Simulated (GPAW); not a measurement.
## Screening of a field by TiGe2N4 monolayer

How does TiGe2N4 monolayer screen a perpendicular field?

Method: GPAW, PAW setups; layer in a repeated cell with vacuum, relaxation of atoms and in-plane cell, in the first sound run; inputs show where later runs differ, in GPAW 26.7.0.

Report form: the programs' logs are mostly left out.

### Step 1. Starting point

The cell holds 7 atoms: 4 N, 2 Ge and 1 Ti. Its edges and angles: a = 3.020 Å, b = 3.020 Å, c = 25.302 Å, α = 90.0°, β = 90.0°, γ = 120.0°. Vacuum lies along c.

### Step 2. Relaxation

The atoms are relaxed first, since the surface dipole, and with it the work function, follows the positions of the outer layers.

The input, run.py:

```python
import json
import numpy as np
from ase import Atoms
from ase.filters import FrechetCellFilter
from ase.optimize import BFGS
from gpaw import GPAW, PW

slab = Atoms(
    ['N', 'Ge', 'N', 'Ti', 'N', 'Ge', 'N'],
    positions=[
        [0.00000, 0.00000, 9.00000],
        [-0.00000, 1.74360, 9.58776],
        [-0.00000, 1.74360, 11.42776],
        [0.00000, 0.00000, 12.65119],
        [-0.00000, 1.74360, 13.87461],
        [-0.00000, 1.74360, 15.71461],
        [0.00000, 0.00000, 16.30238]],
    cell=[[3.02, 0.0, 0.0], [-1.51, 2.6154, 0.0], [0.0, 0.0, 25.3024]],
    pbc=[True, True, True])

slab.calc = GPAW(mode=PW(600), xc='PBE', kpts={'size': (12, 12, 1), 'gamma': True},
                 occupations={'name': 'fermi-dirac', 'width': 0.05}, nbands='200%',
                 convergence={'density': 1e-05}, maxiter=200,
                 symmetry={'tolerance': 1e-3}, txt='slab.txt')
result = {}
# The in-plane cell is free; stress needs a cell that repeats along all three vectors
path = []
opt = BFGS(FrechetCellFilter(slab, mask=[1, 1, 0, 0, 0, 1]), maxstep=0.2)
opt.attach(lambda: path.append((slab.get_potential_energy(), slab.positions.tolist(), slab.get_forces().tolist())))
result['relaxed'] = bool(opt.run(fmax=0.02, steps=45))
result['path'] = path
result['cell'] = slab.cell.tolist()
print('in-plane lattice', slab.cell.cellpar().round(4)[[0, 1, 5]])
energy = slab.get_potential_energy()
fermi = slab.calc.get_fermi_level()
v = slab.calc.get_electrostatic_potential().mean((0, 1)) - fermi
n = slab.calc.get_pseudo_density().mean((0, 1))
L = slab.cell[2, 2]
z = np.arange(len(v)) * L / len(v)
low, high = slab.positions[:, 2].min(), slab.positions[:, 2].max()
below, above = np.interp([low - 6.8, high + 6.8], z, v)
slopes = [np.interp(x, z, np.gradient(v, z)) for x in (low - 6.8, high + 6.8)]
eps = np.array([[slab.calc.get_eigenvalues(k, s) for k in range(len(slab.calc.get_ibz_k_points()))]
                for s in range(slab.calc.get_number_of_spins())]) - fermi
top, bottom = eps[eps < 0].max(), eps[eps > 0].min()
dipole = slab.get_dipole_moment()[2]
print(f'energy {energy:.4f} eV, Fermi level {fermi:.4f} eV, dipole {dipole:.5f} e A')
print(f'potential 6.8 A off the faces, from the Fermi level: lower {below:.4f} eV, upper {above:.4f} eV')
print(f'slope of the potential there: lower {slopes[0]:.5f}, upper {slopes[1]:.5f} eV/A')
print(f'nearest levels on the mesh: {top:.4f} and {bottom:.4f} eV')
print('magnetic moment', round(slab.get_magnetic_moment(), 3))
result.update(energy=energy, fermi=fermi, dipole=dipole, below=below, above=above, slopes=slopes, edges=[top, bottom],
              z=z.tolist(), v=v.tolist(), n=n.tolist(), positions=slab.positions.tolist(),
              forces=slab.get_forces(apply_constraint=False).tolist(), moments=slab.get_magnetic_moments().tolist())
json.dump(result, open('result.json', 'w'))
```

Command:

```console
OMP_NUM_THREADS=1 OPENBLAS_NUM_THREADS=1 python run.py
```

Elapsed: 17 min, on 1 thread of Arm Neoverse V1, shared host; peak memory 0.47 GiB.

This step gave:

```yaml
dipole_along_the_normal: 0.001068 e·Å
levels_nearest_the_fermi_level_on_the_mesh: -0.6513, 0.6951 eV from the Fermi level
```

The electrostatic potential energy of an electron (without an applied field's), less the Fermi level, planar mean oscillates, so the rows of the table below give means over windows of 1.14 Å about each position, cut where the curve ends. Its maxima inside the range that stand out by 2 % of the span (Å: eV): 10.8: 1.32, 11.9: -6.57, 13.4: -6.57, 14.5: 1.32. Its minima: 9.6: -22.1, 11.5: -11.2, 12.7: -19.0, 13.8: -11.2, 15.7: -22.1.

Electrostatic potential energy of an electron (without an applied field's), less the Fermi level, planar mean against z; means over each step:

z (Å), electrostatic potential energy of an electron (without an applied field's), less the Fermi level, planar mean (eV) and a bar from the least value:
```
     0.57        6.4 ##############################
     1.71        6.4 ##############################
     2.85        6.4 ##############################
     3.99        6.4 ##############################
     5.13        6.4 ##############################
     6.27        6.4 ##############################
     7.41        6.0 ##############################
     8.55       -5.2 ###############
     9.69      -16.7 
    10.83       -1.6 ####################
    11.97      -10.4 ########
    13.11      -12.0 ######
    14.25       -3.2 ##################
    15.39      -13.4 ####
    16.53       -9.9 #########
    17.67        5.7 #############################
    18.81        6.4 ##############################
    19.95        6.4 ##############################
    21.09        6.4 ##############################
    22.23        6.4 ##############################
    23.37        6.4 ##############################
    24.51        6.4 ##############################
```

The pseudo valence density, planar mean oscillates, so the rows of the table below give means over windows of 1 Å about each position, cut where the curve ends. Its maxima inside the range that stand out by 2 % of the span (Å: e/Å³): 9.1: 0.855, 10.0: 0.316, 11.6: 0.716, 12.7: 1.52, 13.7: 0.716, 15.3: 0.316, 16.2: 0.855. Its minima: 9.7: 0.152, 10.5: 0.212, 11.9: 0.647, 13.4: 0.647, 14.8: 0.212, 15.6: 0.152.

Pseudo valence density, planar mean against z; means over each step:

z (Å), pseudo valence density, planar mean (e/Å³) and a bar:
```
        5       0.00 
        6       0.00 
        7       0.00 
        8       0.14 ####
        9       0.67 ###################
       10       0.25 #######
       11       0.42 ############
       12       0.82 ########################
       13       1.05 ##############################
       14       0.56 ################
       15       0.26 #######
       16       0.56 ################
       17       0.31 #########
       18       0.01 
       19       0.00 
       20       0.00
```

The relaxation lowered the energy of the cell by 0.200 eV (energies extrapolated to zero smearing; the optimiser's log prints free energies). The largest force left on a free atom is 0.011 eV/Å.

### Step 3. Plane waves, PBE

With the geometry fixed, the planar mean of the potential gives the vacuum level on each side.

This step: GPAW, PAW setups; slab in vacuum (GPAW 26.7.0).

The cell differs from the one that the last finished run ended in (c 25.302 → 25.407 Å).

run.py: that of step 2 with these lines changed.

```diff
@@ -3,4 +3,2 @@
 from ase import Atoms
-from ase.filters import FrechetCellFilter
-from ase.optimize import BFGS
 from gpaw import GPAW, PW
@@ -10,25 +8,18 @@
     positions=[
-        [0.00000, 0.00000, 9.00000],
-        [-0.00000, 1.74360, 9.58776],
-        [-0.00000, 1.74360, 11.42776],
-        [0.00000, 0.00000, 12.65119],
-        [-0.00000, 1.74360, 13.87461],
-        [-0.00000, 1.74360, 15.71461],
-        [0.00000, 0.00000, 16.30238]],
-    cell=[[3.02, 0.0, 0.0], [-1.51, 2.6154, 0.0], [0.0, 0.0, 25.3024]],
-    pbc=[True, True, True])
+        [-0.00000, -0.00000, 9.00000],
+        [-0.00000, 1.74483, 9.65436],
+        [-0.00000, 1.74483, 11.54687],
+        [0.00000, -0.00000, 12.70335],
+        [-0.00000, 1.74483, 13.85982],
+        [-0.00000, 1.74483, 15.75232],
+        [-0.00000, -0.00000, 16.40670]],
+    cell=[[3.02213, 0.0, 0.0], [-1.51106, 2.61724, 0.0], [0.0, 0.0, 25.4067]],
+    pbc=[True, True, False])
 
-slab.calc = GPAW(mode=PW(600), xc='PBE', kpts={'size': (12, 12, 1), 'gamma': True},
+slab.calc = GPAW(mode=PW(500), xc='PBE', kpts={'size': (12, 12, 1), 'gamma': True},
                  occupations={'name': 'fermi-dirac', 'width': 0.05}, nbands='200%',
                  convergence={'density': 1e-05}, maxiter=200,
+                 poissonsolver={'dipolelayer': 'xy'},
                  symmetry={'tolerance': 1e-3}, txt='slab.txt')
 result = {}
-# The in-plane cell is free; stress needs a cell that repeats along all three vectors
-path = []
-opt = BFGS(FrechetCellFilter(slab, mask=[1, 1, 0, 0, 0, 1]), maxstep=0.2)
-opt.attach(lambda: path.append((slab.get_potential_energy(), slab.positions.tolist(), slab.get_forces().tolist())))
-result['relaxed'] = bool(opt.run(fmax=0.02, steps=45))
-result['path'] = path
-result['cell'] = slab.cell.tolist()
-print('in-plane lattice', slab.cell.cellpar().round(4)[[0, 1, 5]])
 energy = slab.get_potential_energy()
```

Wall time 79 s (1 thread); peak memory 0.28 GiB.

This step gave:

```
dipole along the normal                    : 0.001416 e·Å
levels nearest the Fermi level on the mesh : -0.6484, 0.6941 eV from the Fermi level
upper work function                        : 6.377 eV
lower work function                        : 6.373 eV
upper ionisation energy                    : 7.026 eV
```

The electrostatic potential energy of an electron (without an applied field's), less the Fermi level, planar mean oscillates, so the rows of the table below give means over windows of 1.13 Å about each position, cut where the curve ends. Its maxima inside the range that stand out by 2 % of the span (Å: eV): 10.8: 1.30, 12.0: -6.53, 13.5: -6.53, 14.6: 1.30. Its minima: 9.6: -22.1, 11.6: -11.2, 12.7: -19.0, 13.8: -11.2, 15.8: -22.1.

Table of electrostatic potential energy of an electron (without an applied field's), less the Fermi level, planar mean by z; means over each step:

z (Å), electrostatic potential energy of an electron (without an applied field's), less the Fermi level, planar mean (eV) and a bar from the least value:
```
     0.56        6.4 ##############################
     1.69        6.4 ##############################
     2.82        6.4 ##############################
     3.95        6.4 ##############################
     5.08        6.4 ##############################
     6.21        6.4 ##############################
     7.34        6.1 ##############################
     8.47       -2.5 ###################
     9.60      -18.3 
    10.73       -1.5 ####################
    11.86       -9.1 ###########
    12.99      -13.2 ######
    14.12       -4.6 #################
    15.25       -9.9 ##########
    16.38      -14.0 #####
    17.52        4.9 ############################
    18.64        6.3 ##############################
    19.77        6.4 ##############################
    20.90        6.4 ##############################
    22.04        6.4 ##############################
    23.16        6.4 ##############################
    24.29        6.4 ##############################
```

The pseudo valence density, planar mean by z:

| z (Å) | pseudo valence density, planar mean (e/Å³) |
| --- | --- |
| 6.0 | 1.1e-4 |
| 6.5 | 5.4e-4 |
| 7.0 | 0.00271 |
| 7.5 | 0.0140 |
| 8.0 | 0.0793 |
| 8.5 | 0.385 |
| 9.0 | 0.824 |
| 9.5 | 0.408 |
| 10.0 | 0.292 |
| 10.5 | 0.221 |
| 11.0 | 0.354 |
| 11.5 | 0.682 |
| 12.0 | 0.659 |
| 12.5 | 1.28 |
| 13.0 | 1.11 |
| 13.5 | 0.673 |
| 14.0 | 0.640 |
| 14.5 | 0.292 |
| 15.0 | 0.239 |
| 15.5 | 0.245 |
| 16.0 | 0.577 |
| 16.5 | 0.775 |
| 17.0 | 0.297 |
| 17.5 | 0.0546 |
| 18.0 | 0.0105 |
| 18.5 | 0.00199 |
| 19.0 | 3.8e-4 |
| 19.5 | 8.3e-5 |

The layer is gapped, so the Fermi level lies somewhere inside the gap, set by smearing and numerics, and these work functions are no property of the material; the band edges below the vacuum level are. The potential is flat to 0.001 eV/Å where it is read, so the vacuum is wide enough.

### Step 4. In a field

A uniform field along the normal polarises the slab; the atoms stay fixed, so this is the electronic response alone.

run.py: that of step 3 with these lines changed.

```diff
@@ -4,2 +4,3 @@
 from gpaw import GPAW, PW
+from gpaw.external import ConstantElectricField
 
@@ -22,2 +23,3 @@
                  poissonsolver={'dipolelayer': 'xy'},
+                 external=ConstantElectricField(-0.2, [0, 0, 1]),
                  symmetry={'tolerance': 1e-3}, txt='slab.txt')
```

Elapsed: 4.5 min, on 1 thread; peak memory 0.63 GiB.

Numbers from this step:

```
dipole along the normal                                         : -0.07360 e·Å
levels nearest the Fermi level on the mesh                      : -0.6481, 0.6937 eV from the Fermi level
potential below the slab, the applied field's own ramp left out : 5.535 eV from the Fermi level
potential above the slab, the applied field's own ramp left out : 7.218 eV from the Fermi level
```

The electrostatic potential energy of an electron (without an applied field's), less the Fermi level, planar mean oscillates, so the rows of the table below give means over windows of 1.13 Å about each position, cut where the curve ends. Its maxima inside the range that stand out by 2 % of the span (Å: eV): 10.8: 0.947, 12.0: -6.67, 13.5: -6.39, 14.6: 1.65, 24.8: 7.22. Its minima: 9.6: -22.7, 11.6: -11.5, 12.7: -19.0, 13.8: -11.0, 15.8: -21.6.

The electrostatic potential energy of an electron (without an applied field's), less the Fermi level, planar mean by z; means over each step:

| z (Å) | electrostatic potential energy of an electron (without an applied field's), less the Fermi level, planar mean (eV) |
| --- | --- |
| 0.56 | 5.68 |
| 1.69 | 5.53 |
| 2.82 | 5.53 |
| 3.95 | 5.53 |
| 5.08 | 5.53 |
| 6.21 | 5.52 |
| 7.34 | 5.30 |
| 8.47 | -3.27 |
| 9.60 | -18.9 |
| 10.73 | -1.83 |
| 11.86 | -9.29 |
| 12.99 | -13.1 |
| 14.12 | -4.32 |
| 15.25 | -9.41 |
| 16.38 | -13.4 |
| 17.52 | 5.72 |
| 18.64 | 7.17 |
| 19.77 | 7.21 |
| 20.90 | 7.22 |
| 22.04 | 7.22 |
| 23.16 | 7.22 |
| 24.29 | 7.22 |

Force by atom:

| atom | x (eV/Å) | y (eV/Å) | z (eV/Å) | size |
| --- | --- | --- | --- | --- |
| N1 | 0.000 | 0.000 | 0.041 | 0.041 |
| Ge2 | 0.000 | 0.000 | -0.049 | 0.049 |
| N3 | -0.001 | 0.001 | 0.048 | 0.048 |
| Ti4 | 0.000 | 0.000 | -0.066 | 0.066 |
| N5 | -0.001 | 0.001 | 0.094 | 0.094 |
| Ge6 | 0.000 | 0.000 | -0.145 | 0.145 |
| N7 | 0.000 | 0.000 | 0.075 | 0.075 |

The dipole is now -0.0736 e Å, against 0.0014 in the run without a field.

### Step 5. In a field

run.py: that of step 4 with these lines changed.

```diff
@@ -23,3 +23,3 @@
                  poissonsolver={'dipolelayer': 'xy'},
-                 external=ConstantElectricField(-0.2, [0, 0, 1]),
+                 external=ConstantElectricField(-0.1, [0, 0, 1]),
                  symmetry={'tolerance': 1e-3}, txt='slab.txt')
```

Run time: 5.1 min. Hardware: 1 thread; peak memory 0.63 GiB.

Numbers from this step:

```yaml
dipole_along_the_normal: -0.03679 e·Å
levels_nearest_the_fermi_level_on_the_mesh: -0.6483, 0.6940 eV from the Fermi level
potential_below_the_slab_the_applied_field_s_own_ramp_left_out: 5.955 eV from the Fermi level
potential_above_the_slab_the_applied_field_s_own_ramp_left_out: 6.796 eV from the Fermi level
```

The electrostatic potential energy of an electron (without an applied field's), less the Fermi level, planar mean oscillates, so the rows of the table below give means over windows of 1.13 Å about each position, cut where the curve ends. Its maxima inside the range that stand out by 2 % of the span (Å: eV): 10.8: 1.12, 12.0: -6.60, 13.5: -6.46, 14.6: 1.48. Its minima: 9.6: -22.4, 11.6: -11.4, 12.7: -19.0, 13.8: -11.1, 15.8: -21.9.

The electrostatic potential energy of an electron (without an applied field's), less the Fermi level, planar mean by z; means over each step:

| z (Å) | electrostatic potential energy of an electron (without an applied field's), less the Fermi level, planar mean (eV) |
| --- | --- |
| 0.56 | 6.03 |
| 1.69 | 5.96 |
| 2.82 | 5.95 |
| 3.95 | 5.95 |
| 5.08 | 5.95 |
| 6.21 | 5.94 |
| 7.34 | 5.72 |
| 8.47 | -2.89 |
| 9.60 | -18.6 |
| 10.73 | -1.64 |
| 11.86 | -9.21 |
| 12.99 | -13.1 |
| 14.12 | -4.46 |
| 15.25 | -9.65 |
| 16.38 | -13.7 |
| 17.52 | 5.32 |
| 18.64 | 6.75 |
| 19.77 | 6.79 |
| 20.90 | 6.79 |
| 22.04 | 6.79 |
| 23.16 | 6.80 |
| 24.29 | 6.80 |

Force by atom:

| atom | x (eV/Å) | y (eV/Å) | z (eV/Å) | size |
| --- | --- | --- | --- | --- |
| N1 | -0.0001 | 0.0001 | 0.0129 | 0.0129 |
| Ge2 | 0.0002 | -0.0001 | 0.0003 | 0.0004 |
| N3 | -0.0014 | 0.0008 | 0.0128 | 0.0129 |
| Ti4 | -0.0002 | 0.0002 | -0.0337 | 0.0337 |
| N5 | -0.0014 | 0.0008 | 0.0584 | 0.0585 |
| Ge6 | 0.0002 | -0.0001 | -0.0967 | 0.0967 |
| N7 | -0.0001 | 0.0001 | 0.0451 | 0.0451 |

The dipole is now -0.0368 e Å, against 0.0014 in the run without a field.

### Step 6. Field on

run.py: that of step 5 with these lines changed.

```diff
@@ -23,3 +23,3 @@
                  poissonsolver={'dipolelayer': 'xy'},
-                 external=ConstantElectricField(-0.1, [0, 0, 1]),
+                 external=ConstantElectricField(-0.05, [0, 0, 1]),
                  symmetry={'tolerance': 1e-3}, txt='slab.txt')
```

The job ended after 4.8 min (1 thread; peak memory 0.63 GiB).

### Step 7. In a field

run.py: that of step 6 with these lines changed.

```diff
@@ -23,3 +23,3 @@
                  poissonsolver={'dipolelayer': 'xy'},
-                 external=ConstantElectricField(-0.05, [0, 0, 1]),
+                 external=ConstantElectricField(0.05, [0, 0, 1]),
                  symmetry={'tolerance': 1e-3}, txt='slab.txt')
```

Run time: 4.8 min. Hardware: 1 thread; peak memory 0.63 GiB.

The electrostatic potential energy of an electron (without an applied field's), less the Fermi level, planar mean oscillates, so the rows of the table below give means over windows of 1.13 Å about each position, cut where the curve ends. Its maxima inside the range that stand out by 2 % of the span (Å: eV): 10.8: 1.39, 12.0: -6.49, 13.5: -6.57, 14.6: 1.21. Its minima: 9.6: -22.0, 11.6: -11.2, 12.7: -19.0, 13.8: -11.3, 15.8: -22.3.

The electrostatic potential energy of an electron (without an applied field's), less the Fermi level, planar mean by z; means over each step:

| z (Å) | electrostatic potential energy of an electron (without an applied field's), less the Fermi level, planar mean (eV) |
| --- | --- |
| 0.56 | 6.55 |
| 1.69 | 6.59 |
| 2.82 | 6.58 |
| 3.95 | 6.58 |
| 5.08 | 6.58 |
| 6.21 | 6.57 |
| 7.34 | 6.34 |
| 8.47 | -2.33 |
| 9.60 | -18.2 |
| 10.73 | -1.37 |
| 11.86 | -9.09 |
| 12.99 | -13.2 |
| 14.12 | -4.66 |
| 15.25 | -10.00 |
| 16.38 | -14.2 |
| 17.52 | 4.71 |
| 18.64 | 6.12 |
| 19.77 | 6.16 |
| 20.90 | 6.16 |
| 22.04 | 6.16 |
| 23.16 | 6.16 |
| 24.29 | 6.17 |

### Step 8. In a field

run.py: that of step 7 with these lines changed.

```diff
@@ -23,3 +23,3 @@
                  poissonsolver={'dipolelayer': 'xy'},
-                 external=ConstantElectricField(0.05, [0, 0, 1]),
+                 external=ConstantElectricField(0.1, [0, 0, 1]),
                  symmetry={'tolerance': 1e-3}, txt='slab.txt')
```

It took 5.1 min on 1 thread; peak memory 0.63 GiB.

(Continued in part 2 of 2.)

[Logs are printed without paths, hosts, clocks, repeated set-up lines and the standing remarks that a program may print on its own settings, such as how far it seeks lower states.]

[Hosts, paths, dates, database ids (printed as entryN), source tags and the programs' standing remarks are cut or masked in the printed files.]
